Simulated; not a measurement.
# Charge trapping in glassy 44SiO2-29B2O3-14K2O-14Na2O (mol %) (211 atoms), part 2 of 3

Does an extra electron or hole in glassy 44SiO2-29B2O3-14K2O-14Na2O (mol %) (211 atoms) stay spread out, or do the atoms trap it?

Kohn-Sham DFT, revPBE, PAW (set soft_2), plane waves.

The cell: 26 Si, 34 B, 16 K, 16 Na and 119 O. The quench rate of 500 K/ps is many orders above laboratory rates. The starting topology of bonds comes from the classical model. Only the Γ point is sampled, in a cell whose shortest periodic width is 14 Å.

So far. Step 2 (Single point at the start): The r.m.s. force at the start is 1.0 eV/Å. Step 3 (Relaxation): The relaxation was stopped at its limit after 38 steps, 23.7 eV below its start, with a largest force component of 0.11 eV/Å.

**4. Single point at the relaxed geometry**

The electronic structure is read at the final geometry, in a run of its own.

File input.yaml:

```yaml
crystal:
  lattice:
    - [14.23788, 0.0, 0.0]
    - [0.0, 14.23788, 0.0]
    - [0.0, 0.0, 14.23788]
  atoms:
    - { symbol: Si, position: [0.69192, 0.42097, 0.48305] }
    - { symbol: Si, position: [0.03515, 0.16498, 0.02583] }
    - { symbol: Si, position: [0.30502, 0.3777, 0.89946] }
    - { symbol: Si, position: [0.06992, 0.86639, 0.13596] }
    - { symbol: Si, position: [0.83682, 0.60062, 0.97506] }
    - { symbol: Si, position: [0.68912, 0.73813, 0.07674] }
    [... 199 atom lines left out ...]
    - { symbol: O, position: [0.47617, 0.891, 0.00448] }
    - { symbol: O, position: [0.9206, 0.82696, 0.902] }
    - { symbol: O, position: [0.86097, 0.1886, 0.79765] }
    - { symbol: O, position: [0.69429, 0.22838, 0.73002] }
    - { symbol: O, position: [0.05898, 0.92077, 0.88332] }
    - { symbol: O, position: [0.38508, 0.14641, 0.38728] }
kpoints:
  mp_grid: { grid: [1, 1, 1] }
hamiltonian:
  xc: revpbe
scf:
  occupations: { method: fermi_dirac, width: 0.025 }
output:
  forces: true
  stress: true
  populations: intrinsic
  dos:
    method: { smearing: { sigma: 0.1 } }
    de: 0.1
    projected: { site_lists: { B: [B], K: [K], Na: [Na], O: [O], Si: [Si] } }
  eigenvalues: true
  write_density: true
  write_potential: true
  volumetric_format: npy
  elf: true
```

Launch:

```
> dft run input.yaml --threads 4 --pin off --max-ram 15872MiB --backend cpu --events-out ev --progress --plain --runs-dir out
```

Numbers of over 12 decimals in the logs are rounded to 6 here.

What it wrote:

```text
[...]
Crystal: 211 atoms, lattice volume = 2886.264 Å³
Basis set: ecut = 420 eV, 56619 PW (Γ), exchange–correlation on 192×192×192 points (8 copies of the dense FFT grid, shifted against one another)
Bands: 815, of which v1, the nominal top of the filled ones, is band 604 counted from 1 (603 counted from 0)
Symmetry: 1 space group operations
[...]
k-points: 1
[...]
SCF iter   1: F=—  HF=-138265.975672 eV  |F-HF|=—  |Δ(HF+E_count)|=         —  Δρ=4.02e-3  dr2=5.61e-1  ethr=1.77e-3  ⟨swp⟩=6.0  Hψ=3525  notcnv=0  defer=176
[...]
SCF iter  11: F=-138265.929219 eV  HF=-138265.929219 eV  |F-HF|=1.48e-9  |Δ(HF+E_count)|=   2.31e-8  Δρ=6.84e-7  dr2=1.24e-8  ethr=8.28e-12  ⟨swp⟩=10.0  Hψ=5008  notcnv=0
SCF 1 converged in 11 iterations: F = -138265.929219 eV  dr2 = 1.24e-8
[...]
WARN: The input density's exchange-correlation potential varies sharply where the density is thin. Do not read a vacuum level from v_tot or v_xc, or from such a field of the output density. On a cell that repeats whose density bears no net charge and no dipole along the vacuum's axis use v_es (v_loc + v_h of the components); [...]
SCF converged after 11 iterations
Free energy (F): -138265.929219 eV
[...]
Internal energy: -138265.929219 eV  (E = F + TS)
E sigma→0 (E₀):  -138265.929219 eV
Fermi energy:    5.397940 eV
[...]
--- Forces (eV/Å), atoms counted from 1 ---
  atom   1  Si     0.02623896     0.01399571    -0.03087819
  atom   2  Si     0.00090862    -0.00419303    -0.00003540
  atom   3  Si    -0.02930058    -0.00855748     0.05267538
  atom   4  Si    -0.03860023    -0.01467709    -0.00556039
  atom   5  Si     0.05194665     0.00297046     0.06300207
  atom   6  Si    -0.09005956    -0.00881658     0.05026742
  atom   7  Si     0.00138906    -0.02943271     0.02914531
  atom   8  Si     0.07058901    -0.00918122     0.00155737
  atom   9  Si     0.02745606     0.06726940     0.08672119
  atom  10  Si    -0.00404053    -0.05098932    -0.04264387
  atom  11  Si    -0.06850481     0.05925797    -0.02236045
  atom  12  Si     0.00033449    -0.06950028     0.01887911
  atom  13  Si     0.03555588    -0.04953553     0.06542660
  atom  14  Si     0.02935392    -0.01611027     0.01818062
[...]
atom 210  O      0.00476192    -0.01681791     0.03626758
  atom 211  O     -0.03203039     0.02261629    -0.01091129
  max |Σ_I F_I| component: 4.08e-5 eV/Å
--- Stress (GPa, compression-positive) ---
        0.340291       0.632132       0.369903
        0.632136      -0.041317       0.426524
        0.369903       0.426527      -0.798328
  P = ⅓ Tr σ = -0.1665 GPa (-1.665 kbar)
--- Band table (eV) ---
[...]
--- intrinsic populations: 211 sites ---
  site symbol       q [e]
     0     Si      2.3560
     1     Si      2.2604
     2     Si      2.3043
[...]
210      O      6.6951
  spilling = -0.000000 (of n_electrons = 1208.000000)
```

The job ended after 3.3 min (4 threads of Arm Neoverse V1, shared host; peak memory 5.4 GiB).

The program notes that the exchange-correlation potential is rough where the density is thin.

The run gave:

```
free energy                                      : -138265.9292 eV
free energy per atom                             : -655.2888 eV/atom
SCF cycles                                       : 11
pressure                                         : -0.1665 GPa
r.m.s. force component                           : 0.02441 eV/Å
longest force                                    : 0.1336 eV/Å
Fermi energy                                     : 5.398 eV
gap (highest filled to lowest empty level) : 3.017 eV
```

Neighbours are counted within 1.83 Å (O-B), 2.08 Å (O-Si), 3.58 Å (O-K), 2.77 Å (O-Na), the cutoffs taken from the relaxation.

Length of the force by element and coordination:

```tsv
element	coordination	atoms	mean length of the force (eV/Å)	spread	least	most
B	all	34	0.0428	0.0247	0.0118	0.134
B	3	17	0.0387	0.0212	0.0118	0.102
B	4	17	0.0469	0.0271	0.014	0.134
K	all	16	0.0142	0.0073	0.0051	0.0325
K	3	1	0.0248	0	0.0248	0.0248
K	5	2	0.0201	0.0124	0.0077	0.0325
K	6	3	0.0138	0.0046	0.0087	0.0198
K	7	3	0.0087	0.0027	0.0051	0.0115
K	8	3	0.0143	0.0026	0.0108	0.0169
K	9	2	0.0097	6.0e-4	0.0091	0.0103
K	10	1	0.0235	0	0.0235	0.0235
K	11	1	0.0087	0	0.0087	0.0087
Na	all	16	0.0112	0.0079	0.0034	0.0353
Na	3	2	0.0235	0.0118	0.0116	0.0353
Na	4	5	0.0099	0.0071	0.0034	0.0186
Na	5	7	0.0087	0.0032	0.0034	0.0137
Na	6	2	0.0106	0.0044	0.0062	0.0151
O	all	119	0.0339	0.018	0.0041	0.101
O	2	20	0.0349	0.0176	0.0041	0.0675
O	3	39	0.0325	0.0118	0.0092	0.0673
O	4	46	0.0362	0.0217	0.0061	0.101
O	5	14	0.0284	0.0182	0.0071	0.0684
Si	all	26	0.06	0.0265	0.0043	0.113
```

Intrinsic-atomic-orbital charges by element and coordination:

```tsv
element	coordination	atoms	mean charge (e)	spread	least	most
B	all	34	0.568	0.0386	0.462	0.648
B	3	17	0.574	0.051	0.462	0.648
B	4	17	0.562	0.0177	0.519	0.587
K	all	16	0.883	0.0109	0.865	0.908
K	3	1	0.877	0	0.877	0.877
K	5	2	0.874	0.0035	0.870	0.877
K	6	3	0.878	0.0096	0.865	0.889
K	7	3	0.885	0.0163	0.873	0.908
K	8	3	0.882	0.006	0.874	0.888
K	9	2	0.892	0.0049	0.887	0.897
K	10	1	0.894	0	0.894	0.894
K	11	1	0.890	0	0.890	0.890
Na	all	16	0.822	0.0143	0.800	0.852
Na	3	2	0.815	0.0064	0.809	0.822
Na	4	5	0.821	0.0187	0.800	0.852
Na	5	7	0.82	0.0096	0.803	0.836
Na	6	2	0.84	0.002	0.838	0.842
O	all	119	-0.760	0.151	-1.14	-0.438
O	2	20	-0.740	0.130	-0.898	-0.438
O	3	39	-0.74	0.116	-0.917	-0.534
O	4	46	-0.75	0.159	-1.10	-0.508
O	5	14	-0.875	0.185	-1.14	-0.543
Si	all	26	1.69	0.0455	1.58	1.76
```

States in the cell by windows of 1 eV, zero at the Fermi level; the larger projections on atomic orbitals stand beside the total:

```tsv
from (eV)	to (eV)	total	O p	B p	K p
-18	-17	4.2	0.1	0.5	0.0
-17	-16	0.0	0.0	0.0	0.0
-16	-15	2.6	0.0	0.0	2.5
-15	-14	82.9	0.5	0.1	81.8
-14	-13	10.5	0.1	0.0	10.3
-13	-12	0.1	0.1	0.0	0.0
-12	-11	26.3	17.9	1.0	0.0
-11	-10	32.0	21.9	2.2	0.0
-10	-9	42.7	29.8	4.7	0.0
-9	-8	57.5	41.1	8.2	0.1
-8	-7	52.9	38.2	8.6	0.1
-7	-6	52.4	40.3	5.2	0.1
-6	-5	103.0	86.8	4.2	0.1
-5	-4	135.0	122.8	2.8	0.2
-4	-3	120.7	114.1	1.3	0.1
-3	-2	80.3	77.1	0.5	0.1
-2	-1	11.2	10.5	0.2	0.0
-1	1	0.0	0.0	0.0	0.0
1	2	3.4	0.1	0.0	0.0
2	3	10.5	0.7	0.2	0.0
3	4	33.4	3.6	8.2	0.1
4	5	59.2	5.9	12.1	0.0
```

Between -26 and -18 eV lie 330 more states.

The stored curve holds about 1144 of the 1208 electrons; the rest, give or take the few that broadening carries across the Fermi level, lie in deeper levels below its range.

The levels nearest the highest filled one (over half full), pooled over k-points and spins:

```tsv
level less the highest filled one (eV)	occupation
-0.492	2
-0.410	2
-0.361	2
-0.217	2
-0.134	2
0	2
3.02	0
3.47	0
3.79	0
3.80	0
4.22	0
4.28	0
```

ELF in the ac plane at fractional y = 0.105, with atoms of Si and B and K and Na and O within 0.2 Å of it. It is the smooth field of the valence electrons, not physical close to the nuclei.

Values, 13 rows by 16 columns, each cell a mean:
```
0.59 0.17 0.23 0.44 0.44 0.40 0.27 0.28 0.03 0.04 0.05 0.03 0.52 0.76 0.56 0.38
0.43 0.11 0.32 0.71 0.72 0.16 0.69 0.58 0.12 0.16 0.60 0.41 0.12 0.40 0.22 0.38
0.06 0.26 0.31 0.41 0.37 0.08 0.15 0.11 0.15 0.30 0.69 0.47 0.05 0.25 0.23 0.34
0.18 0.24 0.26 0.44 0.73 0.50 0.13 0.05 0.45 0.60 0.33 0.08 0.01 0.07 0.06 0.23
0.78 0.17 0.04 0.22 0.54 0.45 0.52 0.18 0.61 0.71 0.44 0.02 0.01 0.00 0.34 0.81
0.54 0.09 0.03 0.23 0.17 0.56 0.71 0.44 0.23 0.28 0.20 0.02 0.00 0.00 0.22 0.63
0.17 0.20 0.16 0.64 0.68 0.29 0.40 0.09 0.19 0.31 0.15 0.01 0.00 0.01 0.00 0.02
0.31 0.42 0.27 0.35 0.23 0.46 0.73 0.30 0.03 0.07 0.03 0.00 0.04 0.10 0.02 0.03
0.32 0.10 0.25 0.69 0.42 0.26 0.52 0.21 0.01 0.08 0.17 0.03 0.07 0.12 0.03 0.23
0.64 0.27 0.41 0.41 0.44 0.46 0.09 0.01 0.05 0.67 0.82 0.36 0.01 0.19 0.24 0.44
0.35 0.52 0.74 0.40 0.68 0.72 0.21 0.06 0.03 0.41 0.61 0.24 0.02 0.34 0.42 0.20
0.71 0.33 0.18 0.07 0.29 0.40 0.25 0.12 0.19 0.52 0.28 0.02 0.11 0.06 0.08 0.66
0.48 0.28 0.43 0.32 0.70 0.73 0.23 0.03 0.23 0.50 0.33 0.02 0.18 0.44 0.24 0.23
```
Columns run along a (14.2 Å), rows up along c (14.2 Å). Atoms in or near the plane, at fractional coordinates: Si at (0.18, 0.77), Si at (0.91, 0.87), B at (0.56, 0.57), B at (0.22, 0.24), B at (0.36, 0.11), B at (0.17, 0.41), K at (0.98, 0.63), Na at (0.87, 0.20), O at (0.31, 0.02), O at (0.39, 0.57), O at (0.23, 0.87), O at (0.30, 0.19), O at (0.57, 0.67).

Valence density in the ac plane at fractional y = 0.105, with atoms of Si and B and K and Na and O within 0.2 Å of it. It is the smooth field of the valence electrons, not physical close to the nuclei.

Ten steps, logarithmic in the rise over the least value, from '0' (0 e/Å³) to '9' (11 e/Å³), each cell a mean:
```
33211223334455321111001111000001368753223
54211113465422123443110000111001357653334
43211123688631124554211112232111123432234
21111124677521113443211223565311112222232
11112222343211111111112234565310112233332
11123332234432111000112233332110011122221
11122332346764321100124554321100000011111
54211111235665432110237886310000000001356
76310101112344455421136775210000000002477
65310000011123578742124443210000000001367
22100001122223578642123443210000000000123
01111112355433344321123443110000000000000
01222223455433233211112222100000000000000
11233443443223455421101111000000000000000
11222334443212466531100000000000000000001
22111124565311244321000000000000000000011
44211123565311111110000112321100000000123
54322334444443211100001246664100011342124
33335665435677531100001256764201024897222
33345675334687632211010134442101013897212
66433332112345433321111122111000011111135
87532111111234434321112333210000111001236
55422222123577532211112343210001111111124
22222233334688632110111222110001234431112
```
Columns run along a (14.2 Å), rows up along c (14.2 Å). Atoms in or near the plane, at fractional coordinates: Si at (0.18, 0.77), Si at (0.91, 0.87), B at (0.56, 0.57), B at (0.22, 0.24), B at (0.36, 0.11), B at (0.17, 0.41), K at (0.98, 0.63), Na at (0.87, 0.20), O at (0.31, 0.02), O at (0.39, 0.57), O at (0.23, 0.87), O at (0.30, 0.19), O at (0.57, 0.67).

Filled and empty levels are parted by 3.02 eV (at Γ alone); a semilocal functional tends to put such gaps too low. In a disordered cell it changes from sample to sample, and tail or defect levels can set it. Mean intrinsic-atomic-orbital charges: B +0.57, K +0.88, Na +0.82, O -0.76, Si +1.69 e.

**5. An extra electron, atoms held**

The electron count changes by one with the atoms held: a vertical process, on a uniform background, with spin and a narrow Fermi–Dirac smearing. Its energy against the neutral cell hangs on the program's zero of potential.

File input.yaml:

```yaml
crystal:
  lattice:
    - [14.23788, 0.0, 0.0]
    - [0.0, 14.23788, 0.0]
    - [0.0, 0.0, 14.23788]
  atoms:
    [... the 211 atom lines of step 4 ...]
total_charge: -1
kpoints:
  mp_grid: { grid: [1, 1, 1] }
hamiltonian:
  xc: revpbe
scf:
  occupations: { method: fermi_dirac, width: 0.01 }
  lower_state_search: "off"
output:
  forces: true
  stress: true
  populations: true
  dos:
    method: { smearing: { sigma: 0.08 } }
    de: 0.1
    projected: { site_lists: { B: [B], K: [K], Na: [Na], O: [O], Si: [Si] } }
  eigenvalues: true
  write_density: true
  write_potential: true
  volumetric_format: npy
magnetization:
  spin_polarized: true
  initial_magnetization: 1
```

What it wrote:

```text
[...]
Crystal: 211 atoms, lattice volume = 2886.264 Å³
Basis set: ecut = 420 eV, 56619 PW (Γ), exchange–correlation on 192×192×192 points (8 copies of the dense FFT grid, shifted against one another)
Bands: 816, of which v1, the nominal top of the filled ones, is band 605 counted from 1 (604 counted from 0)
Symmetry: 1 space group operations
[...]
k-points: 1
[...]
Starting moments: Σ|m| = 1 μB on 211 of 211 sites
[...]
SCF iter   1: F=—  HF=-138336.866719 eV  |F-HF|=—  |Δ(HF+E_count)|=         —  Δρ=4.43e-2 (↑4.39e-2 ↓4.43e-2)  dr2=2.40e2  dr2_m=8.74e-3  M=1.000 μB ∫|m|=1.011 μB  β_m=1.00  ethr=3.10e-3  ⟨swp⟩=6.0  Hψ=6950  notcnv=0  defer=372
[...]
spin=Collinear: Resta preconditioning applied to the charge; magnetization (m = ρ↑ − ρ↓) channel mixes plain (no charge-response kernel on spin).
SCF iter   2: F=—  HF=-138284.530414 eV  |F-HF|=—  |Δ(HF+E_count)|=         —  Δρ=2.55e-2 (↑2.55e-2 ↓2.55e-2)  dr2=8.69e1  dr2_m=3.46e-4  M=1.000 μB ∫|m|=1.034 μB  β_m=0.30  ethr=3.10e-3  ⟨swp⟩=2.0  Hψ=3032  notcnv=0  defer=414
[...]
SCF iter   7: F=—  HF=-138259.003457 eV  |F-HF|=—  |Δ(HF+E_count)|=   1.45e-1  Δρ=6.28e-4 (↑6.28e-4 ↓6.18e-4)  dr2=3.60e-2  dr2_m=5.66e-4  M=1.000 μB ∫|m|=1.024 μB  β_m=0.30  ethr=1.73e-5  ⟨swp⟩=4.0  Hψ=2433  notcnv=0  defer=411
[...]
spin-set hold released at iteration 7 (site moments contracting): the magnetisation degrees of freedom join the quasi-Newton model from the next iteration; the mixer history was flushed
SCF iter   8: F=—  HF=-138259.023879 eV  |F-HF|=—  |Δ(HF+E_count)|=   2.04e-2  Δρ=4.79e-4 (↑4.79e-4 ↓4.42e-4)  dr2=2.84e-2  dr2_m=4.92e-4  M=1.000 μB ∫|m|=1.024 μB  β_m=0.65  ethr=2.98e-6  ⟨swp⟩=5.5  Hψ=2153  notcnv=0  defer=410
SCF iter   9: F=—  HF=-138259.055943 eV  |F-HF|=—  |Δ(HF+E_count)|=   3.21e-2  Δρ=2.44e-4 (↑2.44e-4 ↓1.68e-4)  dr2=1.86e-2  dr2_m=1.41e-4  M=1.000 μB ∫|m|=1.022 μB  β_m=0.82  ethr=2.35e-6  ⟨swp⟩=4.5  Hψ=2462  notcnv=0  defer=410
[...]
SCF iter  19: F=—  HF=-138259.074701 eV  |F-HF|=—  |Δ(HF+E_count)|=   2.59e-7  Δρ=1.22e-6 (↑1.20e-6 ↓1.22e-6)  dr2=1.62e-7  dr2_m=4.33e-10  M=0.995 μB ∫|m|=1.015 μB  β_m=0.81  ethr=8.27e-12  ⟨swp⟩=24.0  Hψ=15896  notcnv=0
SCF iter  20: F=-138259.074701 eV  HF=-138259.074701 eV  |F-HF|=1.13e-8  |Δ(HF+E_count)|=   1.04e-7  Δρ=3.79e-7 (↑3.79e-7 ↓2.92e-7)  dr2=3.40e-8  dr2_m=2.65e-10  M=0.995 μB ∫|m|=1.015 μB  ethr=8.27e-12  ⟨swp⟩=11.0  Hψ=9362  notcnv=0
SCF 1 converged in 20 iterations: F = -138259.074701 eV  dr2 = 3.40e-8
[...]
SCF converged after 20 iterations
Magnetization: 0.9950 μB (604.9975 up, 604.0025 down)
Absolute magnetization: 1.0157 μB (∫|ρ↑−ρ↓|, with the PAW one-centre terms)
[...]
Per-site moments (μB) at R_I (Å): [(0.000413224, 0.668645), (0.000128989, 0.671304), (9.379206148870338e-5, 0.675562), (0.000119406, 0.673571), (0.000148844, 0.671597), [...]
Free energy (F): -138259.074701 eV
[...]
Internal energy: -138259.074352 eV  (E = F + TS)
E sigma→0 (E₀):  -138259.074526 eV
Entropy (-TS):   -0.000349 eV (-0.002 meV/atom)
Fermi energy:    6.854052 eV
[...]
Σ components = -138259.074701   (vs F -138259.074701, Δ=0.00e0)
--- Forces (eV/Å), atoms counted from 1 ---
  atom   1  Si     0.06607759    -0.07926077     0.07057788
  atom   2  Si    -0.04591291    -0.05172383    -0.02916256
  atom   3  Si     0.01287862    -0.01735956    -0.01197583
  atom   4  Si    -0.08611162     0.00072229     0.04559723
[...]
atom 211  O     -0.04826461     0.08333981    -0.06744695
  max |Σ_I F_I| component: 5.66e-5 eV/Å
--- Stress (GPa, compression-positive) ---
        0.282096       0.623973       0.355372
        0.623976      -0.121985       0.403945
        0.355372       0.403947      -0.832835
  P = ⅓ Tr σ = -0.2242 GPa (-2.242 kbar)
--- Band table (eV) ---
[...]
--- Löwdin populations: 211 sites ---
  site symbol       q [e]    m [muB]
     0     Si      2.3419     0.0011
     1     Si      2.2460     0.0005
     2     Si      2.2905     0.0005
[...]
210      O      6.6244     0.0010
  spilling = 0.008992 (of n_electrons = 1209.000000)
```

Run time: 8.5 min. Hardware: 4 threads; peak memory 9.5 GiB; 33 min of CPU time.

An extra electron, atoms held: the energy stands 6.85 eV above that of the reference, with a moment of 1.00 μB.

The levels nearest the highest filled one (over half full), pooled over k-points and spins:

```tsv
level less the highest filled one (eV)	occupation
-3.03	1
-2.90	1
-2.90	1
0	0.998
0.120	0.002
0.371	0
0.636	0
0.667	0
```

Spin density in the ac plane at fractional y = 0.105, with atoms of Si and B and K and Na and O within 0.2 Å of it.

Ten even steps from '0' (-0.05 × 1e-2 e/Å³) to '9' (1.40 × 1e-2 e/Å³), each cell a mean:
```
00000000000000000000000000000000000000000
00000000000000000000000000000000000000000
00000000000000000000000000000000000000000
00000000000000000000000000000000000000000
00000000000000000000000000000000000000000
00000000000000000000000000000000000000000
00000000000000000000000000000000000000000
00000000000000000000000130001111111110000
00000000000000000000000010011223333321023
10000000000000001000000000122345666543112
00000000000000001000000000123568998764310
00000000000000000000000000123578999864321
00000000000000000000000000113567887654211
00000000000000000000000000112345554332111
00000000000000000000000000112233222111100
00000000000000000000000000111111111100000
00000000000000000000000000001111110000000
00000000000000000000000000000011110000000
00000000000000000000000000000000000000000
00000000000000000000000000000000000000000
00000000000000000000000000000000000000000
00000000000000000000000000000000000000000
00000000000000000000000000000000000000000
00000000000000000000000000000000000000000
```
Columns run along a (14.2 Å), rows up along c (14.2 Å). Atoms in or near the plane, at fractional coordinates: Si at (0.18, 0.77), Si at (0.91, 0.87), B at (0.56, 0.57), B at (0.22, 0.24), B at (0.36, 0.11), B at (0.17, 0.41), K at (0.98, 0.63), Na at (0.87, 0.20), O at (0.31, 0.02), O at (0.39, 0.57), O at (0.23, 0.87), O at (0.30, 0.19), O at (0.57, 0.67).

(Continued in part 3 of 3.)

[Logs are printed without paths, hosts, clocks, repeated set-up lines and the standing remarks that a program may print on its own settings, such as how far it seeks lower states.]

[Hosts, paths, dates, database ids (printed as entryN), source tags and the programs' standing remarks are cut or masked in the printed files.]
